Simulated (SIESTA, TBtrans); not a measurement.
# 1 layer of MgO(001) between Pd(100) leads: electron transport, first of a series, part 2 of 4

Aim: the trend of the conductance over a series that starts from 1 layer of MgO(001) between Pd(100) leads. The current runs along the third cell vector; the first and last atoms are layers of the leads.

SIESTA 5.4.2 and TBtrans 5.4.2; PBE, numerical atomic orbitals (DZP), PseudoDojo norm-conserving files converted to PSML; Green functions with half-infinite leads (the session's first sound run).

So far. Step 2 (The electrode): SIESTA lists orbital radii in bohr. The longest on the lead's atoms, 7.50 bohr, is 3.97 Å, so two such orbitals overlap up to 7.94 Å; the nearest atoms of layers two apart are 10.05 Å apart. The projectors of the pseudopotentials let the Hamiltonian reach a little farther than the overlap. Step 3 (Self-consistent junction, 0 V, 15 atoms, case layers 1): This run is periodic; the leads' self-energies come in only at the next step.

In doubt: a PseudoDojo file used here is known to give poor structures and forces, which bears on pressures, cells, forces and phonons.

## Step 4: T(E) at 0 V, 15 atoms, case layers 1

This step: PBE, numerical atomic orbitals (DZP), PseudoDojo norm-conserving files converted to PSML; Hamiltonian of the periodic cell between leads' self-energies (TBtrans 5.4.2).

T(E) comes from the Green function of the saved Hamiltonian with both leads attached, energy by energy.

The input, TBT.fdf:

```
TS.Voltage 0 eV
TBT.HS DEV.TSHS
%block TBT.k
  18 0 0 0.0
  0 18 0 0.0
  0 0 1 0.0
%endblock TBT.k
%block TBT.Contour.line
  from -1.02 eV to 1.02 eV
  delta 0.04 eV
  method mid-rule
%endblock TBT.Contour.line
TBT.T.Bulk true
TBT.DOS.Gf true
TBT.T.Eig 0
TBT.Elecs.Eta 0.0001 eV
%include DEV.fdf
```

Run with:

```bash
$ OMP_NUM_THREADS=1 mpirun -n 4 tbtrans TBT.fdf > s0.tbt0.out
```

What it wrote:

```text
[set-up: chosen lines alone; mixer, timer, moment and ruler lines and repeats of a warning are left out throughout]
                           *  WELCOME TO TBtrans  *
reinit: Reading from file TBT.fdf
reinit: System Label: DEV
tbt: Number of transport k-points = 164
tbt: Electronic temperature (reference)             =  300.0000 K
tbt: No applied bias
tbt:           >> Electrodes <<
tbt: >> Left
tbt:   Chemical shift                               =    0.000000 eV
tbt:   Electronic temperature                       =  300.000000 K
tbt:   Electrode self-energy imaginary Eta          =  0.1000E-03 eV
tbt: >> Right
tbt:   Chemical shift                               =    0.000000 eV
tbt:   Electronic temperature                       =  300.000000 K
tbt:   Electrode self-energy imaginary Eta          =  0.1000E-03 eV
ts:              >> TBtrans contour <<
 Left principal cell is perfect!
 Right principal cell is perfect!
Region (7): [A]-device
  [ 5 -- 11 ]
  [ 1 -- 4 ]
  [ 5 -- 9 ]
  [ 12 -- 15 ]
  [ 8 -- 11 ]
Region (3): [TRI] device region
tbt: [memory] sum of electrode and sparse: 6.183 MB
tbt: Estimated file size of DEV.TBT.nc: 8.688 MB
[...]
Currents (ensure entire Fermi function window):
Left -> Right, V [V] / I [A]:  0.00000     V /  0.00000     A
Left -> Right, V [V] / P [W]:  0.00000     V /  0.00000     W
```

Run time: 69 s. Hardware: 4 MPI ranks of Intel Xeon Platinum 8375C at 2.90GHz (Ice Lake), shared host; peak memory 0.21 GiB.

This step gave:

- transmission at the Fermi level: 0.4082
- open channels of the lead: 1.617
- conductance: 0.4167 G₀
- conductance per area: 4.16e14 S/m²
- thermopower: 12.71 μV/K

One spin. Transmission against energy, zero at the Fermi level:

```csv
energy (eV),transmission
-1.000,0.733
-0.920,0.698
-0.880,0.685
-0.800,0.632
-0.720,0.718
-0.640,0.735
-0.600,0.737
-0.520,0.743
-0.440,0.836
-0.360,0.842
-0.320,0.783
-0.240,0.765
-0.160,0.639
-0.120,0.558
-0.040,0.434
0.000,0.408
0.040,0.392
0.120,0.345
0.160,0.332
0.240,0.328
0.320,0.329
0.360,0.330
0.440,0.333
0.520,0.330
0.600,0.332
0.640,0.332
0.720,0.339
0.800,0.338
0.880,0.338
0.920,0.339
1.000,0.341
```

At the mean Fermi level; k in fractions of b1, b2. Transmission by k, the first 40 of 164 rows:

```csv
k1,k2,weight,t
-0.4444,0,0.006173,1.36e-5
-0.3889,0,0.006173,0.4908
-0.3333,0,0.006173,0.5963
-0.2778,0,0.006173,0.7231
-0.2222,0,0.006173,0.8332
-0.1667,0,0.006173,0.9454
-0.1111,0,0.006173,0.9745
-0.05556,0,0.006173,0.9525
0,0,0.003086,1.039
0.5,0,0.003086,2.01e-6
-0.4444,0.05556,0.006173,3.81e-7
-0.3889,0.05556,0.006173,2.89e-7
-0.3333,0.05556,0.006173,0.5197
-0.2778,0.05556,0.006173,0.6764
-0.2222,0.05556,0.006173,0.813
-0.1667,0.05556,0.006173,0.9025
-0.1111,0.05556,0.006173,0.9336
-0.05556,0.05556,0.006173,0.9186
0,0.05556,0.006173,0.9525
0.05556,0.05556,0.006173,0.9186
0.1111,0.05556,0.006173,0.9336
0.1667,0.05556,0.006173,0.9025
0.2222,0.05556,0.006173,0.813
0.2778,0.05556,0.006173,0.6764
0.3333,0.05556,0.006173,0.5197
0.3889,0.05556,0.006173,2.89e-7
0.4444,0.05556,0.006173,3.81e-7
0.5,0.05556,0.006173,4.22e-7
-0.4444,0.1111,0.006173,1.26e-7
-0.3889,0.1111,0.006173,2.85e-7
-0.3333,0.1111,0.006173,0.4084
-0.2778,0.1111,0.006173,0.6313
-0.2222,0.1111,0.006173,0.7713
-0.1667,0.1111,0.006173,0.851
-0.1111,0.1111,0.006173,0.9016
-0.05556,0.1111,0.006173,0.9336
0,0.1111,0.006173,0.9745
0.05556,0.1111,0.006173,0.9336
0.1111,0.1111,0.006173,0.9016
0.1667,0.1111,0.006173,0.851
```

Mulliken DOS an atom, one spin over height of the atomic layer and energy from the Fermi level.

Ten even steps from '_' (0.02 states/eV) to '@' (1.81 states/eV), each cell a mean:
```
____________
____________
____________
____________
____________
____________
____________
..______....
__________..
::..__..----
==::__::--++
**::__::++%%
%%--__--##@@
%%--__==%%@@
##==__==##**
##==__==##++
**==__==**--
%%++__++##==
**==__==++==
++++__++++==
++++__++++==
++++__++++++
```
Columns: height of the atomic layer (Å) from 8.87 to 19.1; rows upwards: energy from the Fermi level (eV) from -1 to 1.

One spin. Table of open channels of the lead by energy, zero at the Fermi level:

```csv
energy (eV),open channels of the lead
-1.000,2.28
-0.960,2.24
-0.880,2.05
-0.840,2.13
-0.800,2.21
-0.720,2.22
-0.680,2.23
-0.640,2.34
-0.560,2.21
-0.520,2.21
-0.440,2.42
-0.400,2.38
-0.360,2.38
-0.280,2.42
-0.240,2.27
-0.200,2.44
-0.120,2.39
-0.080,2.18
-0.040,1.89
0.000,1.62
0.040,1.40
0.080,1.13
0.120,1.10
0.200,0.896
0.240,0.718
0.280,0.595
0.360,0.595
0.400,0.645
0.440,0.645
0.520,0.632
0.560,0.632
0.640,0.657
0.680,0.682
0.720,0.682
0.800,0.682
0.840,0.682
0.880,0.707
0.960,0.707
1.000,0.756
```

One spin; device region. Table of density of states, device by energy, zero at the Fermi level; read off at these points:

```csv
energy (eV),"density of states, device (states/eV)"
-1.000,5.04
-0.920,4.82
-0.800,4.38
-0.720,4.44
-0.600,7.50
-0.520,4.47
-0.440,5.54
-0.320,5.39
-0.240,5.52
-0.200,7.43
-0.160,6.23
-0.040,4.53
0.000,4.05
0.040,3.17
0.160,2.50
0.240,0.791
0.320,1.96
0.440,0.679
0.520,0.513
0.600,0.561
0.720,0.559
0.800,0.534
0.920,0.522
1.000,0.561
```

The conductance is 0.417 G0. By hand: With G0 = 2e²/h = 77.48 µS, G = 0.417 × 77.48 µS = 32.3 µS, a resistance of 31.0 kΩ a cell. Mott's formula S = −(π²k²T/3e) d ln T/dE has the factor 7.33 µV/K × eV at 300 K; T(−0.05 eV) = 0.4488 and T(+0.05 eV) = 0.3887 give a slope of -1.44 per eV and S ≈ 10.5 µV/K, against 12.7 from the full integral. Per area that is a resistance of 0.00240 Ω µm², or 1.79 fΩ m² once the contact resistance of the lead's 1.640 channels (thermal mean) is taken off.

## Step 5: The junction at zero bias, 16 atoms, case layers 2

This step: PBE, numerical atomic orbitals (DZP), PseudoDojo norm-conserving files converted to PSML; periodic run of the junction (SIESTA 5.4.2).

System of this step: 2 layers of MgO(001) between Pd(100) leads. The cell holds 16 atoms: 12 Pd, 2 O and 2 Mg. Cell: a = 2.786 Å, b = 2.786 Å, c = 28.150 Å, α = 90.0°, β = 90.0°, γ = 90.0°. Regions: left electrode layer, 4 atoms (4 Pd); scattering region, 8 atoms (4 Pd, 2 O and 2 Mg); right electrode layer, 4 atoms (4 Pd). The structure's axis is c.

Changed here: layers 2.

The input, DEV.fdf:

```
SystemLabel DEV
NumberOfAtoms 16
NumberOfSpecies 3
%block ChemicalSpeciesLabel
  1 46 Pd
  2 8 O
  3 12 Mg
%endblock ChemicalSpeciesLabel
LatticeConstant 1.0 Ang
%block LatticeVectors
  2.786001 0.000000 0.000000
  0.000000 2.786001 0.000000
  0.000000 0.000000 28.150000
%endblock LatticeVectors
AtomicCoordinatesFormat Ang
%block AtomicCoordinatesAndAtomicSpecies
  0.000000 0.000000 0.985000 1
  1.393000 1.393000 2.955000 1
  0.000000 0.000000 4.925000 1
  1.393000 1.393000 6.895000 1
  0.000000 0.000000 8.865000 1
  1.393000 1.393000 10.835000 1
  1.393000 1.393000 12.985000 2
  0.000000 0.000000 12.985000 3
  0.000000 0.000000 15.165000 2
  1.393000 1.393000 15.165000 3
  0.000000 0.000000 17.315000 1
  1.393000 1.393000 19.285000 1
  0.000000 0.000000 21.255000 1
  1.393000 1.393000 23.225000 1
  0.000000 0.000000 25.195000 1
  1.393000 1.393000 27.165000 1
%endblock AtomicCoordinatesAndAtomicSpecies
XC.Functional GGA
XC.Authors PBE
PAO.BasisSize DZP
PAO.EnergyShift 0.01 Ry
PAO.SplitNorm 0.15
Mesh.Cutoff 300 Ry
ElectronicTemperature 300 K
Spin non-polarized
MaxSCFIterations 200
SCF.MustConverge true
SCF.DM.Tolerance 0.0001
SCF.H.Tolerance 0.001 eV
SCF.Mixer.Method Pulay
SCF.Mixer.Weight 0.05
SCF.Mixer.History 10
WriteMullikenPop 1
%block kgrid.MonkhorstPack
  10 0 0 0.0
  0 10 0 0.0
  0 0 2 0.0
%endblock kgrid.MonkhorstPack
%block TS.Elecs
  Left
  Right
%endblock TS.Elecs
%block TS.Elec.Left
  HS ELEC.TSHS
  DM-init bulk
  chemical-potential Left
  semi-inf-direction -A3
  electrode-position 1
  bulk true
  Eta 0.0001 eV
  Out-of-core true
  tbt.Out-of-core false
%endblock TS.Elec.Left
%block TS.Elec.Right
  HS ELEC.TSHS
  DM-init bulk
  chemical-potential Right
  semi-inf-direction +A3
  electrode-position end -1
  bulk true
  Eta 0.0001 eV
  Out-of-core true
  tbt.Out-of-core false
%endblock TS.Elec.Right
%block TS.ChemPots
  Left
  Right
%endblock TS.ChemPots
%block TS.ChemPot.Left
  mu V/2
  contour.eq
    begin
      C-Left
      T-Left
    end
%endblock TS.ChemPot.Left
%block TS.Contour.C-Left
  part circle
  from -110.0 eV + V/2 to -10 kT + V/2
  points 40
  method g-legendre
%endblock TS.Contour.C-Left
%block TS.Contour.T-Left
  part tail
  from prev to inf
  points 10
  method g-fermi
%endblock TS.Contour.T-Left
%block TS.ChemPot.Right
  mu -V/2
  contour.eq
    begin
      C-Right
      T-Right
    end
%endblock TS.ChemPot.Right
%block TS.Contour.C-Right
  part circle
  from -110.0 eV - V/2 to -10 kT - V/2
  points 40
  method g-legendre
%endblock TS.Contour.C-Right
%block TS.Contour.T-Right
  part tail
  from prev to inf
  points 10
  method g-fermi
%endblock TS.Contour.T-Right
TS.Elecs.Neglect.Principal true
TS.Contours.Eq.Pole 2.5 eV
%block TS.Contours.nEq
  neq
%endblock TS.Contours.nEq
%block TS.Contour.nEq.neq
  part line
  from -|V|/2 - 5 kT to |V|/2 + 5 kT
  delta 0.02 eV
  method mid-rule
%endblock TS.Contour.nEq.neq
Diag.ParallelOverK true
SaveElectrostaticPotential true
DM.UseSaveDM true
SolutionMethod diagon
TS.HS.Save true
```

Run with:

```bash
$ OMP_NUM_THREADS=1 mpirun -n 4 siesta DEV.fdf > s1.scf0.out
```

What it wrote:

```text
[...]
initatomlists: Number of atoms, orbitals, and projectors:     16   272   258
siesta: k-grid: Number of k-points = 116
Attempting to read DM from file... Failed...
InitMesh: MESH = 30 x 30 x 300 = 270000
[...]
iscf     Eharris(eV)        E_KS(eV)     FreeEng(eV)     dDmax    Ef(eV) dHmax(eV)
[...]
scf:   23   -48364.263164   -48364.263172   -48364.326093  0.000320 -5.300191  0.002299
   scf:   24   -48364.263168   -48364.263170   -48364.326093  0.000073 -5.300304  0.001598
   scf:   25   -48364.263169   -48364.263169   -48364.326093  0.000028 -5.300326  0.001497
   scf:   26   -48364.263169   -48364.263169   -48364.326093  0.000020 -5.300323  0.000892
[...]
SCF Convergence by DM+H criterion
max |DM_out - DM_in|         :     0.0000199204
max |H_out - H_in|      (eV) :     0.0008924736
SCF cycle converged after 26 iterations
siesta:         Total =  -48364.263169
siesta:         Fermi =      -5.300323
Job completed
```

It took 72 s on 4 MPI ranks; peak memory 1 GiB.

Counted from each run's Fermi level, the end layer's on-site energies lie 9.6e-4 eV from those of the bulk electrode, a small step on average. The largest force on an atom between the electrode layers is 1.9 eV/Å, so this geometry lies well off its minimum at this level.

## Step 6: Transmission at zero bias, 16 atoms, case layers 2

This step: PBE, numerical atomic orbitals (DZP), PseudoDojo norm-conserving files converted to PSML; Hamiltonian of the periodic cell between leads' self-energies (TBtrans 5.4.2).

TBT.fdf is that of step 4.

Run with:

```bash
$ OMP_NUM_THREADS=1 mpirun -n 4 tbtrans TBT.fdf > s1.tbt0.out
```

What it wrote:

```text
[set-up: chosen lines alone; mixer, timer, moment and ruler lines and repeats of a warning are left out throughout]
                           *  WELCOME TO TBtrans  *
reinit: Reading from file TBT.fdf
reinit: System Label: DEV
tbt: Number of transport k-points = 164
tbt: Electronic temperature (reference)             =  300.0000 K
tbt: No applied bias
tbt:           >> Electrodes <<
tbt: >> Left
tbt:   Chemical shift                               =    0.000000 eV
tbt:   Electronic temperature                       =  300.000000 K
[...]
tbt:   Chemical shift                               =    0.000000 eV
tbt:   Electronic temperature                       =  300.000000 K
tbt:   Electrode self-energy imaginary Eta          =  0.1000E-03 eV
ts:              >> TBtrans contour <<
 Left principal cell is perfect!
 Right principal cell is perfect!
Region (8): [A]-device
  [ 5 -- 12 ]
  [ 1 -- 4 ]
  [ 13 -- 16 ]
  [ 8 -- 12 ]
Region (3): [TRI] device region
tbt: [memory] sum of electrode and sparse: 6.390 MB
tbt: Estimated file size of DEV.TBT.nc: 8.784 MB
[...]
Currents (ensure entire Fermi function window):
Left -> Right, V [V] / I [A]:  0.00000     V /  0.00000     A
Left -> Right, V [V] / P [W]:  0.00000     V /  0.00000     W
```

Wall time 68 s (4 MPI ranks); peak memory 0.21 GiB.

One spin. Transmission against energy, zero at the Fermi level:

energy (eV), transmission and a bar from the least value:
```
   -1.000     0.0298 ######
   -0.960     0.0418 ###############
   -0.880     0.0263 ####
   -0.840     0.0300 ######
   -0.800     0.0368 ###########
   -0.720     0.0302 ######
   -0.680     0.0269 ####
   -0.640     0.0303 #######
   -0.560     0.0567 ###########################
   -0.520     0.0472 ###################
   -0.480     0.0610 ##############################
   -0.440     0.0486 #####################
   -0.400     0.0260 ###
   -0.360     0.0344 ##########
   -0.320     0.0384 #############
   -0.280     0.0251 ###
   -0.240     0.0248 ##
   -0.200     0.0292 ######
   -0.160     0.0518 #######################
   -0.120     0.0281 #####
   -0.080     0.0302 #######
   -0.040     0.0239 ##
    0.000     0.0217 
    0.040     0.0276 #####
    0.080     0.0235 #
    0.120     0.0260 ###
    0.200     0.0274 ####
    0.240     0.0289 #####
    0.280     0.0304 #######
    0.360     0.0335 #########
    0.400     0.0352 ##########
    0.440     0.0368 ###########
    0.520     0.0396 ##############
    0.560     0.0414 ###############
    0.640     0.0446 #################
    0.680     0.0462 ###################
    0.720     0.0481 ####################
    0.800     0.0513 #######################
    0.840     0.0529 ########################
    0.880     0.0545 #########################
    0.960     0.0578 ############################
    1.000     0.0595 #############################
```

The conductance is 0.0246 G0, 0.059 times that of the case layers 1. That is a thermal mean; T at the Fermi level itself gives 0.0217 G0, and T(E) is not smooth near it. Per area that is a resistance of 0.0408 Ω µm².

## Step 7: Self-consistent junction, 0 V, 19 atoms, case layers 3

This step: PBE, numerical atomic orbitals (DZP), PseudoDojo norm-conserving files converted to PSML; periodic run of the junction (SIESTA 5.4.2).

System of this step: 3 layers of MgO(001) between Pd(100) leads. The cell holds 19 atoms: 13 Pd, 3 O and 3 Mg. Its edges and angles: a = 2.786 Å, b = 2.786 Å, c = 32.300 Å, α = 90.0°, β = 90.0°, γ = 90.0°. Regions: left electrode layer, 4 atoms (4 Pd); scattering region, 11 atoms (5 Pd, 3 O and 3 Mg); right electrode layer, 4 atoms (4 Pd). The structure's axis is c.

Changed here: layers 3.

DEV.fdf, as its differences from that of step 5:

```diff
@@ -1,3 +1,3 @@
 SystemLabel DEV
-NumberOfAtoms 16
+NumberOfAtoms 19
 NumberOfSpecies 3
@@ -12,3 +12,3 @@
   0.000000 2.786001 0.000000
-  0.000000 0.000000 28.150000
+  0.000000 0.000000 32.300000
 %endblock LatticeVectors
@@ -26,8 +26,11 @@
   1.393000 1.393000 15.165000 3
-  0.000000 0.000000 17.315000 1
-  1.393000 1.393000 19.285000 1
-  0.000000 0.000000 21.255000 1
-  1.393000 1.393000 23.225000 1
-  0.000000 0.000000 25.195000 1
-  1.393000 1.393000 27.165000 1
+  1.393000 1.393000 17.345000 2
+  0.000000 0.000000 17.345000 3
+  1.393000 1.393000 19.495000 1
+  0.000000 0.000000 21.465000 1
+  1.393000 1.393000 23.435000 1
+  0.000000 0.000000 25.405000 1
+  1.393000 1.393000 27.375000 1
+  0.000000 0.000000 29.345000 1
+  1.393000 1.393000 31.315000 1
 %endblock AtomicCoordinatesAndAtomicSpecies
```

Run with:

```bash
$ OMP_NUM_THREADS=1 mpirun -n 4 siesta DEV.fdf > s2.scf0.out
```

What it wrote:

```text
[...]
initatomlists: Number of atoms, orbitals, and projectors:     19   313   297
siesta: k-grid: Number of k-points = 116
Attempting to read DM from file... Failed...
InitMesh: MESH = 30 x 30 x 360 = 324000
[...]
iscf     Eharris(eV)        E_KS(eV)     FreeEng(eV)     dDmax    Ef(eV) dHmax(eV)
[...]
scf:   28   -54118.070924   -54118.070925   -54118.136433  0.000023 -5.226519  0.001202
   scf:   29   -54118.070925   -54118.070925   -54118.136433  0.000007 -5.226519  0.001185
   scf:   30   -54118.070921   -54118.070923   -54118.136433  0.000064 -5.226541  0.001268
   scf:   31   -54118.070921   -54118.070922   -54118.136433  0.000051 -5.226569  0.000356
[...]
SCF Convergence by DM+H criterion
max |DM_out - DM_in|         :     0.0000510581
max |H_out - H_in|      (eV) :     0.0003561030
SCF cycle converged after 31 iterations
siesta:         Total =  -54118.070922
siesta:         Fermi =      -5.226569
Job completed
```

Run time: 1.8 min. Hardware: 4 MPI ranks; peak memory 1.1 GiB.

Counted from each run's Fermi level, the end layer's on-site energies lie 0.0044 eV from those of the bulk electrode, a small step on average. The largest force on an atom between the electrode layers is 2.0 eV/Å, so this geometry lies well off its minimum at this level.

## Step 8: T(E) at 0 V, 19 atoms, case layers 3

This step: PBE, numerical atomic orbitals (DZP), PseudoDojo norm-conserving files converted to PSML; Hamiltonian of the periodic cell between leads' self-energies (TBtrans 5.4.2).

TBT.fdf is that of step 6.

Run with:

```bash
$ OMP_NUM_THREADS=1 mpirun -n 4 tbtrans TBT.fdf > s2.tbt0.out
```

What it wrote:

```text
[set-up: chosen lines alone; mixer, timer, moment and ruler lines and repeats of a warning are left out throughout]
                           *  WELCOME TO TBtrans  *
reinit: Reading from file TBT.fdf
reinit: System Label: DEV
tbt: Number of transport k-points = 164
tbt: Electronic temperature (reference)             =  300.0000 K
tbt: No applied bias
tbt:           >> Electrodes <<
tbt: >> Left
tbt:   Chemical shift                               =    0.000000 eV
tbt:   Electronic temperature                       =  300.000000 K
[...]
tbt:   Chemical shift                               =    0.000000 eV
tbt:   Electronic temperature                       =  300.000000 K
tbt:   Electrode self-energy imaginary Eta          =  0.1000E-03 eV
ts:              >> TBtrans contour <<
 Left principal cell is perfect!
 Right principal cell is perfect!
Region (11): [A]-device
  [ 5 -- 15 ]
  [ 1 -- 4 ]
  [ 16 -- 19 ]
  [ 12 -- 15 ]
Region (3): [TRI] device region
tbt: [memory] sum of electrode and sparse: 7.195 MB
tbt: Estimated file size of DEV.TBT.nc: 10.093 MB
[...]
Currents (ensure entire Fermi function window):
Left -> Right, V [V] / I [A]:  0.00000     V /  0.00000     A
Left -> Right, V [V] / P [W]:  0.00000     V /  0.00000     W
```

Run time: 70 s. Hardware: 4 MPI ranks; peak memory 0.21 GiB.

One spin. Table of transmission by energy, zero at the Fermi level:

energy (eV), transmission and a bar:
```
   -1.000     0.0030 #
   -0.960     0.0060 ######
   -0.920     0.0032 ##
   -0.880     0.0053 #####
   -0.800     0.0034 ##
   -0.720     0.0023 
   -0.600     0.0021 
   -0.560     0.0053 #####
   -0.520     0.0025 #
   -0.440     0.0028 #
   -0.320     0.0052 #####
   -0.240     0.0033 ##
   -0.160     0.0089 ##########
   -0.040     0.0047 ####
    0.000     0.0074 ########
    0.040     0.0224 ##############################
    0.160     0.0040 ###
    0.240     0.0045 ####
    0.320     0.0051 #####
    0.440     0.0061 ######
    0.520     0.0068 #######
    0.600     0.0075 ########
    0.720     0.0088 ##########
    0.800     0.0096 ###########
    0.920     0.0112 #############
    1.000     0.0123 ###############
```

The conductance is 0.00902 G0, 0.022 times that of the case layers 1. That is a thermal mean; T at the Fermi level itself gives 0.00745 G0, and T(E) is not smooth near it. Per area that is a resistance of 0.111 Ω µm².

(Continued in part 3 of 4.)

[Logs are printed without paths, hosts, clocks, repeated set-up lines and the standing remarks that a program may print on its own settings, such as how far it seeks lower states.]

[Hosts, paths, dates, database ids (printed as entryN), source tags and the programs' standing remarks are cut or masked in the printed files.]

[The hand estimate by Mott's formula is printed only where it lies within 25 % of the full integral.]
